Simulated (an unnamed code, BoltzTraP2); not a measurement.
# RbAgBr2 (invented, alpha-NaFeO2 type): band edges, effective masses and transport, part 3 of 3

Aim: where do the bands of RbAgBr2 (invented, alpha-NaFeO2 type) have their extrema, how heavy are electrons and holes, and what Seebeck coefficient follows?

unnamed code; DFT LDA, scalar-relativistic, plane waves, PAW.

So far, gap on the ground-state mesh (eV): step 2 (a first look on a coarse mesh) 1.93; step 3 (relaxing cell and atoms) 1.95; step 4 (relaxing cell and atoms, k-mesh 9×9×9, smearing width 0.02 eV) 1.94; step 7 (k-mesh 9×9×9, smearing width 0.01 eV, other band count) 1.94. Also hole density-of-states mass at 300 K (m_e): step 8 (Boltzmann transport at constant relaxation time) 3.73.

**9. BoltzTraP2**

A public code on the same bands checks the own sums.

This step: DFT LDA, scalar-relativistic, plane waves, PAW; rigid bands, constant relaxation time (BoltzTraP2 26.3.1).

Run with:

```bash
$ btp2 -vv -n 2 interpolate -m 3 -e -0.11 -E 0.11 boltztrap.boltztrap
$ btp2 -vv -n 2 integrate interpolation.bt2 300:801:250
```

Numbers of over 12 decimals in the logs are rounded to 6 here.

Log:

```text
[... loader messages cut ...]
INFO    │ successfully loaded a VASP calculation
INFO    │ Fermi energy: 0.238910
INFO    │ Number of independent second-order linear response tensors: 2
INFO    │ Nvalence (before BANDANA) = 42.0
INFO    │ BANDANA output
INFO    │ 15 0.117078 0.139553 True
INFO    │ 16 0.123290 0.149791 True
INFO    │ 17 0.126956 0.150153 True
INFO    │ 18 0.132638 0.159938 True
INFO    │ 19 0.175042 0.203359 True
INFO    │ 20 0.184791 0.203359 True
INFO    │ 21 0.274459 0.373372 True
INFO    │ Nvalence (after BANDANA chops off low and high lying bands) = 12.0
INFO    │ there are 580 irreducible k points in the input
INFO    │ 1740 irreducible k points have been requested
INFO    │ 12 unique rotations
INFO    │ 20880 total k points in the sphere
INFO    │ 1857 irreducible k points have been generated
INFO    │ the interpolation took 0.424 s
INFO    │ about to save the results to <dir>
INFO    │ saving the results took 0.0648 s
INFO    │ successfully loaded a BT2 calculation
INFO    │ Fermi energy: 0.238910
INFO    │ sucessfully loaded interpolation.bt2
INFO    │ rebuilding the bands took 0.292 s
INFO    │ computing the DOS took 0.166 s
INFO    │ smoothing the DOS took 0.000382 s
INFO    │ Temperatures: [300. 550. 800.]
INFO    │ Fermi level from DFT: 0.238910
INFO    │ Refined Fermi level: 0.238976
INFO    │ Intrinsic chemical potential for each T: [0.23897619 0.23897619 0.23897619]
INFO    │ Chemical potentials: [0.14019688 0.14067178 0.14114668 0.14162158 0.14209648 0.14257138
INFO    │  ...
INFO    │ computing the FD moments took 0.0704 s
INFO    │ trace output file: interpolation.trace
INFO    │ conductivity/seebeck output file: interpolation.condtens
INFO    │ Hall coefficient output file: interpolation.halltens
INFO    │ JSON output file: interpolation.btj
```

It took 3 s on 2 threads of AMD EPYC 9R45, shared host; peak memory 1.1 GiB; 3.4 s of CPU time.

Resolved: 1.6 or more steps of the interpolation mesh to the thermal or Fermi wavevector, and some 400 points in the thermal shell; interpolated between the rows of .condtens and .halltens to the stated doping; y agrees with x. Transport, by row:

| T (K) | doping (cm^-3, + holes) | mu - E_VBM (eV) | S x (uV/K) | S z (uV/K) | sigma/tau x (1/(Ω m s)) | sigma/tau z (1/(Ω m s)) | kappa_e/tau x (W/(m K s)) | kappa_e/tau z (W/(m K s)) | R_H xyz, B along z (cm³/C) | resolved by the mesh |
| --- | --- | --- | --- | --- | --- | --- | --- | --- | --- | --- |
| 300 | -1.00e21 | 2.934 | -22.2 | -6.7 | 6.18e19 | 4.53e19 | 4.36e14 | 3.29e14 | -0.0061 | yes |
| 300 | -3.00e20 | 2.463 | -22.9 | -21.9 | 2.60e19 | 2.08e19 | 1.69e14 | 1.52e14 | -0.0198 | yes |
| 300 | -1.00e20 | 2.208 | -35.3 | -40.4 | 9.93e18 | 8.38e18 | 6.38e13 | 5.89e13 | -0.0596 | no |
| 300 | -3.00e19 | 2.058 | -83.7 | -79.5 | 3.06e18 | 2.76e18 | 1.96e13 | 1.78e13 | -0.208 | no |
| 300 | -1.00e19 | 1.987 | -144.4 | -145.9 | 1.06e18 | 9.32e17 | 6.18e12 | 5.74e12 | -0.618 | no |
| 300 | -1.00e18 | 1.904 | -324.9 | -318.7 | 1.04e17 | 9.62e16 | 6.04e11 | 5.67e11 | -6.36 | no |
| 300 | 1.00e18 | 0.1346 | 698.8 | 691.3 | 2.68e16 | 9.49e15 | 1.58e11 | 5.20e10 | 5.32 | yes |
| 300 | 1.00e19 | 0.0748 | 501.1 | 493.7 | 2.68e17 | 9.46e16 | 1.58e12 | 5.18e11 | 0.531 | yes |
| 300 | 3.00e19 | 0.0457 | 408 | 400.7 | 8.00e17 | 2.82e17 | 4.71e12 | 1.54e12 | 0.176 | yes |
| 300 | 1.00e20 | 0.0125 | 309 | 302 | 2.63e18 | 9.24e17 | 1.53e13 | 4.94e12 | 0.0518 | yes |
| 300 | 3.00e20 | -0.0211 | 225.7 | 218.3 | 7.60e18 | 2.65e18 | 4.30e13 | 1.36e13 | 0.0166 | yes |
| 300 | 1.00e21 | -0.0659 | 144.5 | 134.1 | 2.30e19 | 7.83e18 | 1.23e14 | 3.79e13 | 0.00459 | yes |
| 550 | -1.00e21 | 2.929 | -21.1 | -12.3 | 6.08e19 | 4.49e19 | 8.08e14 | 5.85e14 | -0.0062 | yes |
| 550 | -3.00e20 | 2.458 | -37.6 | -35.4 | 2.47e19 | 2.07e19 | 3.17e14 | 2.69e14 | -0.0207 | yes |
| 550 | -1.00e20 | 2.201 | -70.7 | -69.2 | 9.43e18 | 8.24e18 | 1.15e14 | 1.00e14 | -0.0621 | yes |
| 550 | -3.00e19 | 2.044 | -133.6 | -132.3 | 2.98e18 | 2.67e18 | 3.39e13 | 2.98e13 | -0.21 | no |
| 550 | -1.00e19 | 1.958 | -212.6 | -211.9 | 1.02e18 | 9.12e17 | 1.08e13 | 9.56e12 | -0.627 | yes |
| 550 | -1.00e18 | 1.833 | -403.2 | -401.3 | 1.03e17 | 9.24e16 | 1.05e12 | 9.43e11 | -6.29 | yes |
| 550 | 1.00e18 | 0.3124 | 787.9 | 778.8 | 1.95e16 | 6.46e15 | 1.38e11 | 4.61e10 | 5.32 | yes |
| 550 | 1.00e19 | 0.2031 | 589.6 | 580.5 | 1.95e17 | 6.45e16 | 1.38e12 | 4.61e11 | 0.532 | yes |
| 550 | 3.00e19 | 0.1508 | 495.2 | 486.1 | 5.84e17 | 1.93e17 | 4.14e12 | 1.38e12 | 0.177 | yes |
| 550 | 1.00e20 | 0.0928 | 392.4 | 383.3 | 1.93e18 | 6.37e17 | 1.36e13 | 4.56e12 | 0.053 | yes |
| 550 | 3.00e20 | 0.0382 | 300 | 291 | 5.66e18 | 1.86e18 | 3.98e13 | 1.34e13 | 0.0175 | yes |
| 550 | 1.00e21 | -0.0271 | 202.5 | 193.8 | 1.76e19 | 5.66e18 | 1.23e14 | 4.19e13 | 0.00514 | yes |
| 800 | -1.00e21 | 2.922 | -27.9 | -15.9 | 6.03e19 | 4.42e19 | 1.16e15 | 7.85e14 | -0.00624 | yes |
| 800 | -3.00e20 | 2.451 | -53.4 | -49.8 | 2.43e19 | 2.04e19 | 4.48e14 | 3.71e14 | -0.0209 | yes |
| 800 | -1.00e20 | 2.189 | -98.8 | -96.1 | 9.22e18 | 8.05e18 | 1.57e14 | 1.35e14 | -0.0625 | yes |
| 800 | -3.00e19 | 2.021 | -174.8 | -172.5 | 2.92e18 | 2.59e18 | 4.62e13 | 4.01e13 | -0.21 | yes |
| 800 | -1.00e19 | 1.917 | -259.4 | -257.5 | 9.91e17 | 8.83e17 | 1.50e13 | 1.31e13 | -0.629 | yes |
| 800 | -1.00e18 | 1.745 | -453 | -451 | 9.99e16 | 8.93e16 | 1.48e12 | 1.29e12 | -6.29 | yes |
| 800 | 1.00e18 | 0.5084 | 827.5 | 825.3 | 1.50e16 | 4.84e15 | 1.19e11 | 4.57e10 | 5.68 | yes |
| 800 | 1.00e19 | 0.3496 | 629.1 | 626.9 | 1.50e17 | 4.84e16 | 1.19e12 | 4.57e11 | 0.568 | yes |
| 800 | 3.00e19 | 0.2737 | 534.5 | 532.4 | 4.49e17 | 1.45e17 | 3.56e12 | 1.37e12 | 0.189 | yes |
| 800 | 1.00e20 | 0.19 | 431 | 429 | 1.49e18 | 4.80e17 | 1.18e13 | 4.55e12 | 0.0567 | yes |
| 800 | 3.00e20 | 0.1124 | 337 | 335.3 | 4.40e18 | 1.41e18 | 3.50e13 | 1.35e13 | 0.0189 | yes |
| 800 | 1.00e21 | 0.0229 | 235.3 | 234.9 | 1.39e19 | 4.43e18 | 1.12e14 | 4.40e13 | 0.00562 | yes |

Where its mesh resolves the carriers it lies within 8 µV/K of the own sums, in the mean over directions.

**10. Summary of results**

```yaml
gap: 1.935 eV, indirect
valence_band_maximum: T
conduction_band_minimum: Γ
electron_masses_m: 0.257, 0.257, 0.282
hole_masses_along_100_from_the_top_branch_down_m: 1.6, 0.397
hole_masses_along_001_from_the_top_branch_down_m: 2.11, 2.11
seebeck_coefficient_at_300_k_n_type_1e19_cm_minus3_x_y_z: -145, -145, -144 µV/K
seebeck_coefficient_at_300_k_p_type_1e19_cm_minus3_x_y_z: 503, 503, 494 µV/K
```

In words: RbAgBr2 (invented, alpha-NaFeO2 type) has an indirect gap of 1.93 eV at this level, from T to Γ, with conductivity masses of 0.27 mₑ (from the curvature) for electrons and 1.3 mₑ (thermal average) for holes. The conduction valley is nearly isotropic. The valence top is 2-fold degenerate, so holes have several branches whose masses depend on direction. At 1e20 cm⁻³ and 300 K the power factor over τ is larger for holes, by a factor of 15; equal relaxation times are assumed, which favours heavy bands. BoltzTraP2 and the finer own interpolation differ by 1 µV/K in the median over 8 shared points, 8 at most. Between 1e17 and 1e18 cm⁻³ the Seebeck coefficient of holes falls by 198 µV/K, the (k/e) ln 10 = 198 µV/K a decade of a non-degenerate gas. Semilocal functionals usually give gaps that are too small, and light masses that are too light along with them. Spin–orbit coupling is left out, which can shift and split bands of the heavier elements. The structure was built on a prototype and is not known to exist; its stability against other structures was not tested.

[Launcher and loader lines and one remark on files are left out of these logs.]

[Logs are printed without paths, hosts, clocks, repeated set-up lines and the standing remarks that a program may print on its own settings, such as how far it seeks lower states.]

[Hosts, paths, dates, database ids (printed as entryN), source tags and the programs' standing remarks are cut or masked in the printed files.]
